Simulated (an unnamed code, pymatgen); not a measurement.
**Powder pattern of LaCr**

Space group Pm-3m (no. 221), a = 3.6535 Å.

| site | atom | x | y | z |
| --- | --- | --- | --- | --- |
| 1a | La | 0 | 0 | 0 |
| 1b | Cr | 1/2 | 1/2 | 1/2 |

A made-up structure: cell and coordinates come from a PBEsol relaxation of a made-up starting structure.

Give the powder pattern for neutrons of λ = 1.594 Å, 2θ from 0° to 150° (lines of intensity 0.1 or more; no thermal factor).

```
 2θ (°)   d (Å)      I       hkl
 25.200  3.6535   14.7       100
 35.938  2.5834  100.0       110
 44.400  2.1094    6.9       111
 51.735  1.8268   26.4       200
 58.391  1.6339   13.1       210
 64.599  1.4915   75.0       211
 76.196  1.2917   30.2       220
 81.754  1.2178   10.5  221, 300
 87.235  1.1553   52.6       310
 92.690  1.1016    7.5       311
 98.170  1.0547   16.1       222
103.726  1.0133    7.1       320
109.418  0.9764   94.1       321
121.520  0.9134   12.2       400
128.169  0.8861   15.4  410, 322
135.492  0.8611   83.7  411, 330
143.933  0.8382    9.7       331
```

The strongest lines are 110 at 35.94°, 321 at 109.42° and 411+330 at 135.49°. Calculated with pymatgen: kinematic powder neutron diffraction, constant wavelength, bound coherent scattering lengths of natural elements, Lorentz factor 1/(sin² θ cos θ), nuclear scattering alone.

Intensity goes as |F|² × multiplicity × Lorentz factor, with F = Σ b exp(−B s²) × Σ exp 2πi(hx + ky + lz) over the elements, s = sin θ/λ (b in fm):

| hkl | s (Å⁻¹) | La: b·T × phase sum | Cr: b·T × phase sum | abs F | m | L | I |
| --- | --- | --- | --- | --- | --- | --- | --- |
| 110 | 0.194 | 8.24 × (1.00) | 3.63 × (1.00) | 11.9 | 12 | 11.0 | 100.0 |
| 310 | 0.433 | 8.24 × (1.00) | 3.63 × (1.00) | 11.9 | 24 | 2.9 | 52.6 |
| 222 | 0.474 | 8.24 × (1.00) | 3.63 × (1.00) | 11.9 | 8 | 2.7 | 16.1 |

For 110, |F| is 100 % of what all atoms in phase would give; for 110 it is 100 %.

What the underlying runs cost (LaCr), all on 4 threads of Intel Xeon Platinum 8375C at 2.90GHz (Ice Lake), shared host:

| program | run | level | atoms | k-mesh | cutoff | wall time |
| --- | --- | --- | --- | --- | --- | --- |
| pymatgen | neutron powder pattern | – | – | – | – | 2 s |
| unnamed code | cell relaxation | PBEsol, spin-polarised | 2 | 8×8×8 | 420 eV | 11 s |

[Logs are printed without paths, hosts, clocks, repeated set-up lines and the standing remarks that a program may print on its own settings, such as how far it seeks lower states.]

[A formula made up here can match a known compound.]
